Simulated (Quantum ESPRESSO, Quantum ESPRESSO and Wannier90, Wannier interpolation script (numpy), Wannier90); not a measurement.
# Turning the moments of 1T FeI2 monolayer

The moments of 1T FeI2 monolayer are set along different axes. Does the Hall vector follow them, and does its size change?

Calculated with Quantum ESPRESSO and Wannier90; PBE with U = 2.25 eV on Fe, plane waves, spinors with spin–orbit coupling; Wannier interpolation.

### Step 1. Set-up

The cell holds 3 atoms: 1 Fe and 2 I. Cell: a = 3.718 Å, b = 3.718 Å, c = 16.130 Å, α = 90.0°, β = 90.0°, γ = 120.0°. own sheet built from covalent radii, 13 A of vacuum; start for a relaxation. Vacuum lies along c.

 

### Step 2. Coarse relaxation

The built sheet is only a guess, so atoms and in-plane cell are relaxed first, cheaply: no spin–orbit coupling and a coarse mesh. The height of the cell is held.

relax.in reads:

```
&control
  calculation = 'vc-relax', prefix = 'w', outdir = './tmp', pseudo_dir = './pseudo', forc_conv_thr = 2e-03, etot_conv_thr = 1e-5, nstep = 45
/
&system
  ibrav = 0, nat = 3, ntyp = 2
  ecutwfc = 81
  occupations = 'smearing', smearing = 'fd', degauss = 0.003675
  nspin = 2
  starting_magnetization(1) = 0.375
/
&electrons
  conv_thr = 1e-09, mixing_beta = 0.4, electron_maxstep = 100
/
&ions
/
&cell
  cell_dofree = '2Dxy', press_conv_thr = 2.0
/
CELL_PARAMETERS angstrom
 3.7181200000 0.0000000000 0.0000000000
 -1.8590600000 3.2199860000 0.0000000000
 0.0000000000 0.0000000000 16.1300000000
ATOMIC_SPECIES
 Fe 1.0 Fe.upf
 I 1.0 I.upf
ATOMIC_POSITIONS crystal
 Fe 0.0000000000 0.0000000000 0.5000000000
 I 0.3333333300 0.6666666700 0.5969431300
 I 0.6666666700 0.3333333300 0.4030568700
K_POINTS automatic
 5 5 1 0 0 0
HUBBARD ortho-atomic
 U Fe-3d 2.25
```

Run with:

```
$ OMP_NUM_THREADS=1 mpirun -n 4 pw.x -nk 4 -in relax.in > relax.out
```

The program printed:

```text
[excerpt: banner, timings and solver notes left out]
Program PWSCF v.7.5 starts
     bravais-lattice index     =            0
     lattice parameter (alat)  =       7.0262  a.u.
     unit-cell volume          =    1303.1918 (a.u.)^3
     number of atoms/cell      =            3
     number of atomic types    =            2
     number of electrons       =        30.00
     number of Kohn-Sham states=           19
[...]
Called by h_psi:
                                        0.00s GPU  (    1656 calls)
     General routines
     Parallel routines
     Hubbard U routines
=------------------------------------------------------------------------------=
   JOB DONE.
=------------------------------------------------------------------------------=
=------------------------------------------------------------------------------=
   JOB DONE.
=------------------------------------------------------------------------------=
[key lines of the parts left out:]
!    total energy              =    -302.40427291 Ry
total magnetization       =     4.00 Bohr mag/cell
the Fermi energy is     0.0708 ev
convergence has been achieved in  16 iterations
```

Run time: 6 min. Hardware: 4 MPI ranks of Arm Neoverse V1, shared host; 24 min of CPU time.

Over 11 geometries the lattice constant goes from 3.718 to 3.909 Å and the thickness between the outer atoms from 3.13 to 3.35 Å; the total force ends at 0.14 eV/Å.

### Step 3. Relaxation

A finer mesh and a tighter force limit carry the relaxation on; a new start also renews the basis for the changed cell.

relax.in reads:

```
&control
  calculation = 'vc-relax', prefix = 'w', outdir = './tmp', pseudo_dir = './pseudo', forc_conv_thr = 4e-04, etot_conv_thr = 1e-5, nstep = 45
/
&system
  ibrav = 0, nat = 3, ntyp = 2
  ecutwfc = 81
  occupations = 'smearing', smearing = 'fd', degauss = 0.003675
  nspin = 2
  starting_magnetization(1) = 0.375
/
&electrons
  conv_thr = 1e-09, mixing_beta = 0.4, electron_maxstep = 100
/
&ions
/
&cell
  cell_dofree = '2Dxy', press_conv_thr = 0.5
/
CELL_PARAMETERS angstrom
 3.9088550547 0.0000000000 0.0000000000
 -1.9544275273 3.3851677771 0.0000000000
 0.0000000000 0.0000000000 16.1300000000
ATOMIC_SPECIES
 Fe 1.0 Fe.upf
 I 1.0 I.upf
ATOMIC_POSITIONS crystal
 Fe 0.0000000000 -0.0000000000 0.5000000000
 I 0.3333333333 0.6666666667 0.6038343076
 I 0.6666666667 0.3333333333 0.3961656924
K_POINTS automatic
 7 7 1 0 0 0
HUBBARD ortho-atomic
 U Fe-3d 2.25
```

The program printed:

```text
[excerpt: banner, timings and solver notes left out]
[banner, memory and clock lines left out]
     bravais-lattice index     =            0
     lattice parameter (alat)  =       7.3867  a.u.
     unit-cell volume          =    1440.3258 (a.u.)^3
     number of atoms/cell      =            3
     number of atomic types    =            2
     number of electrons       =        30.00
[...]
total   stress  (Ry/bohr**3)                   (kbar)     P=        5.48
   0.00005727  -0.00000000   0.00000000            8.42       -0.00        0.00
  -0.00000000   0.00005727   0.00000000           -0.00        8.42        0.00
   0.00000000   0.00000000  -0.00000279            0.00        0.00       -0.41
     XML data file, charge density, pseudopotentials, collected wavefunctions
                                        0.00s GPU  (    1991 calls)
     Hubbard U routines
     Hubbard U routines
[key lines of the parts left out:]
!    total energy              =    -302.40913451 Ry
total magnetization       =     4.00 Bohr mag/cell
the Fermi energy is    -0.2019 ev
convergence has been achieved in  14 iterations
```

It took 7.9 min on 4 MPI ranks.

Over 12 geometries the lattice constant goes from 3.909 to 3.976 Å and the thickness between the outer atoms from 3.35 to 3.31 Å; the total force ends at 0.11 eV/Å.

### Step 4. SCF on spinors, Quantum ESPRESSO

Without spin–orbit coupling the anomalous Hall conductivity of a collinear magnet vanishes, so the run uses two-component states. It also sets the energy scale for the windows of the Wannier step. With the coupling on, the direction of the moments lowers the symmetry and decides which components may be finite.

Starting order: parallel moments, majority spin along (0.00, 0.00, 1.00).

scf.in reads:

```
&control
  calculation = 'scf', prefix = 'w', outdir = './tmp', pseudo_dir = './pseudo'
/
&system
  ibrav = 0, nat = 3, ntyp = 2
  ecutwfc = 77
  occupations = 'smearing', smearing = 'fd', degauss = 0.003675
  nbnd = 39
  noncolin = .true., lspinorb = .true.
  starting_magnetization(1) = 0.375, angle1(1) = 0.0000, angle2(1) = 0.0000
/
&electrons
  conv_thr = 1e-09, mixing_beta = 0.4, mixing_mode = 'plain', electron_maxstep = 100
/
CELL_PARAMETERS angstrom
 3.97612450 0.00000000 0.00000000
 -1.98806225 3.44342482 0.00000000
 0.00000000 0.00000000 16.13000000
ATOMIC_SPECIES
 Fe 1.0 Fe.upf
 I 1.0 I.upf
ATOMIC_POSITIONS crystal
 Fe -0.00000000 -0.00000000 0.50000000
 I 0.33333333 0.66666667 0.60250078
 I 0.66666667 0.33333333 0.39749922
K_POINTS automatic
 6 6 1 0 0 0
HUBBARD ortho-atomic
 U Fe-3d 2.25
```

Run with:

```
$ OMP_NUM_THREADS=1 mpirun -n 4 pw.x -nk 4 -in scf.in > scf.out
```

The program printed:

```text
[excerpt: banner, timings and solver notes left out]
[banner, memory and clock lines left out]
     bravais-lattice index     =            0
     lattice parameter (alat)  =       7.5138  a.u.
     unit-cell volume          =    1490.3269 (a.u.)^3
     number of atoms/cell      =            3
     number of atomic types    =            2
     number of electrons       =        30.00
[...]
Note: The following floating-point exceptions are signalling: IEEE_UNDERFLOW_FLAG
Note: The following floating-point exceptions are signalling: IEEE_UNDERFLOW_FLAG
Note: The following floating-point exceptions are signalling: IEEE_UNDERFLOW_FLAG
Note: The following floating-point exceptions are signalling: IEEE_UNDERFLOW_FLAG
Note: The following floating-point exceptions are signalling: IEEE_UNDERFLOW_FLAG
Note: The following floating-point exceptions are signalling: IEEE_UNDERFLOW_FLAG
[key lines of the parts left out:]
total magnetization       =    -0.00    -0.00     3.99 Bohr mag/cell
!    total energy              =    -302.40521600 Ry
the Fermi energy is    -0.1444 ev
convergence has been achieved in  16 iterations
```

The job ended after 1.8 min (4 MPI ranks).

Read from the output:

| Property | Result |
| --- | --- |
| Fermi energy | -0.1444 eV |
| magnetization | 0, 0, 3.99 μB |
| absolute magnetization | 4 μB |

The run ends ferromagnetic, in the typed pattern.

### Step 5. Non-self-consistent run

This interface needs every point of a uniform mesh, without symmetry, and many empty states for the outer window.

nscf.in reads:

```
&control
  calculation = 'nscf', prefix = 'w', outdir = './tmp', pseudo_dir = './pseudo', verbosity = 'low'
/
&system
  ibrav = 0, nat = 3, ntyp = 2
  ecutwfc = 77
  occupations = 'smearing', smearing = 'fd', degauss = 0.003675
  nbnd = 102
  noncolin = .true., lspinorb = .true.
  starting_magnetization(1) = 0.375, angle1(1) = 0.0000, angle2(1) = 0.0000
  nosym = .true., noinv = .true.
/
&electrons
  conv_thr = 1e-09, mixing_beta = 0.4, mixing_mode = 'plain', electron_maxstep = 100, diago_full_acc = .true.
/
CELL_PARAMETERS angstrom
 3.97612450 0.00000000 0.00000000
 -1.98806225 3.44342482 0.00000000
 0.00000000 0.00000000 16.13000000
ATOMIC_SPECIES
 Fe 1.0 Fe.upf
 I 1.0 I.upf
ATOMIC_POSITIONS crystal
 Fe -0.00000000 -0.00000000 0.50000000
 I 0.33333333 0.66666667 0.60250078
 I 0.66666667 0.33333333 0.39749922
K_POINTS crystal
16
 0.0000000000 0.0000000000 0.0000000000 0.06250000
 0.0000000000 0.2500000000 0.0000000000 0.06250000
 0.0000000000 0.5000000000 0.0000000000 0.06250000
 ... (the rest of the uniform mesh)
HUBBARD ortho-atomic
 U Fe-3d 2.25
```

Run with:

```
$ OMP_NUM_THREADS=1 mpirun -n 4 pw.x -nk 4 -in nscf.in > nscf.out
```

The program printed:

```text
[excerpt: banner, timings and solver notes left out]
[banner, memory and clock lines left out]
     bravais-lattice index     =            0
     lattice parameter (alat)  =       7.5138  a.u.
     unit-cell volume          =    1490.3269 (a.u.)^3
     number of atoms/cell      =            3
     number of atomic types    =            2
     number of electrons       =        30.00
     number of Kohn-Sham states=          102
     kinetic-energy cutoff     =      77.0000  Ry
     charge density cutoff     =     308.0000  Ry
[...]
Hubbard U routines
Note: The following floating-point exceptions are signalling: IEEE_UNDERFLOW_FLAG
Note: The following floating-point exceptions are signalling: IEEE_UNDERFLOW_FLAG
Note: The following floating-point exceptions are signalling: IEEE_UNDERFLOW_FLAG
Note: The following floating-point exceptions are signalling: IEEE_UNDERFLOW_FLAG
Note: The following floating-point exceptions are signalling: IEEE_UNDERFLOW_FLAG
Note: The following floating-point exceptions are signalling: IEEE_UNDERFLOW_FLAG
Note: The following floating-point exceptions are signalling: IEEE_UNDERFLOW_FLAG
[key lines of the parts left out:]
the Fermi energy is    -0.1414 ev
```

Run time: 7.6 min. Hardware: 4 MPI ranks.

### Step 6. The interface to Wannier90

Overlaps between neighbouring points give spreads and the position operator; the spin matrices serve the spin current.

pw2wan.in reads:

```
&inputpp
  outdir = './tmp', prefix = 'w', seedname = 'w'
  write_mmn = .true., write_amn = .true., write_spn = .true., spn_formatted = .true.
/
```

Run with:

```
$ OMP_NUM_THREADS=1 mpirun -n 4 pw2wannier90.x -in pw2wan.in > pw2wannier90.out
```

The program printed:

```text
[excerpt: banner, timings and solver notes left out]
[banner, memory and clock lines left out]
     Reading nscf_save data
     ./tmp/w.save/
     IMPORTANT: XC functional enforced from input :
     Exchange-correlation= PBE
                           (   1   4   3   4   0   0   0)
     Any further DFT definition will be discarded
     Please, verify this is what you really want
     Reading collected, re-writing distributed wavefunctions
      Spin CASE ( non-collinear )
  Wannier mode is: standalone
  -----------------
  *** Reading nnkp
  -----------------
[...]
0.000000    0.000000    2.028357  2  1  1    1.000000
[... cut ...]
  *** Compute  A projections
  Number of local k points =       16
  AMN calculated
  ---------------
  *** Compute  M
  ---------------
  Number of local k points =       16
  MMN calculated
  ------------------
  *** Compute  Spin
  ------------------
  Number of local k points =       16
  SPIN calculated
  *** Orbital terms are not computed
  *** SHC terms are not computed
  ----------------
  *** Write bands
  ----------------
  *** Plot info is not printed
  *** Parity info is not printed
  ------------
  *** Stop pp
  ------------
     Internal routines:
     Internal routines:
```

Run time: 52 s. Hardware: 4 MPI ranks; 3.5 min of CPU time.

### Step 7. Wannier90

The subspace is chosen for smoothness across the zone with the frozen states kept; with no localisation steps the functions are the projections of the trial orbitals on that subspace.

w.win reads:

```
num_wann = 28
num_bands = 94
exclude_bands = 1-8
dis_win_max = 16.72
dis_froz_max = 3.17
dis_num_iter = 100
dis_conv_tol = 1e-7
dis_mix_ratio = 0.8
num_iter = 0
conv_tol = 1e-6
conv_window = 4
num_print_cycles = 50
guiding_centres = true
spinors = true
spn_formatted = true
write_u_matrices = true
begin projections
f=-0.000000,-0.000000,0.500000:s;d
f=0.333333,0.666667,0.602501:s;p
f=0.666667,0.333333,0.397499:s;p
end projections
begin unit_cell_cart
ang
 3.97612450 0.00000000 0.00000000
 -1.98806225 3.44342482 0.00000000
 0.00000000 0.00000000 16.13000000
end unit_cell_cart
begin atoms_frac
Fe -0.00000000 -0.00000000 0.50000000
I 0.33333333 0.66666667 0.60250078
I 0.66666667 0.33333333 0.39749922
end atoms_frac
mp_grid = 4 4 1
begin kpoints
 0.0000000000 0.0000000000 0.0000000000
 0.0000000000 0.2500000000 0.0000000000
 0.0000000000 0.5000000000 0.0000000000
 ... (the rest of the uniform mesh)
end kpoints
```

Run with:

```
$ OMP_NUM_THREADS=1 mpirun -n 4 wannier90.x w > wannier90.out
```

The program printed:

```text
[excerpt: banners, tables of k-points and intermediate centres left out]
                                    SYSTEM
                                    ------
                              Lattice Vectors (Ang)
                    a_1     3.976125   0.000000   0.000000
                    a_2    -1.988062   3.443425   0.000000
                    a_3     0.000000   0.000000  16.130000
                   Unit Cell Volume:     220.84367  (Ang^3)
                        Reciprocal-Space Vectors (Ang^-1)
                    b_1     1.580229   0.912345  -0.000000
[...]
 All done: wannier90 exiting
```

This step gave:

```
gauge-invariant spread : 32.58 Å²
diagonal spread        : 0.04214 Å²
off-diagonal spread    : 11.77 Å²
total spread           : 44.39 Å²
```

Interpolated by postw90 (geninterp) along a path through the zone, the model misses the run's bands near the Fermi energy by 19 meV r.m.s. (72 meV at most).

(Part 1 of 2 ends here.)

[Logs and program files are shortened in this print: banners, set-up blocks, solver, clock and traceback lines can be left out without a mark of their own.]

[Logs are printed without paths, hosts, clocks, repeated set-up lines and the standing remarks that a program may print on its own settings, such as how far it seeks lower states.]

[Hosts, paths, dates, database ids (printed as entryN), source tags and the programs' standing remarks are cut or masked in the printed files.]

[Where a cell is said to come from a database of computed structures, the database is the Materials Project.]

[Lattice constants of own cells that a recipe calls measured were typed without a cited source.]
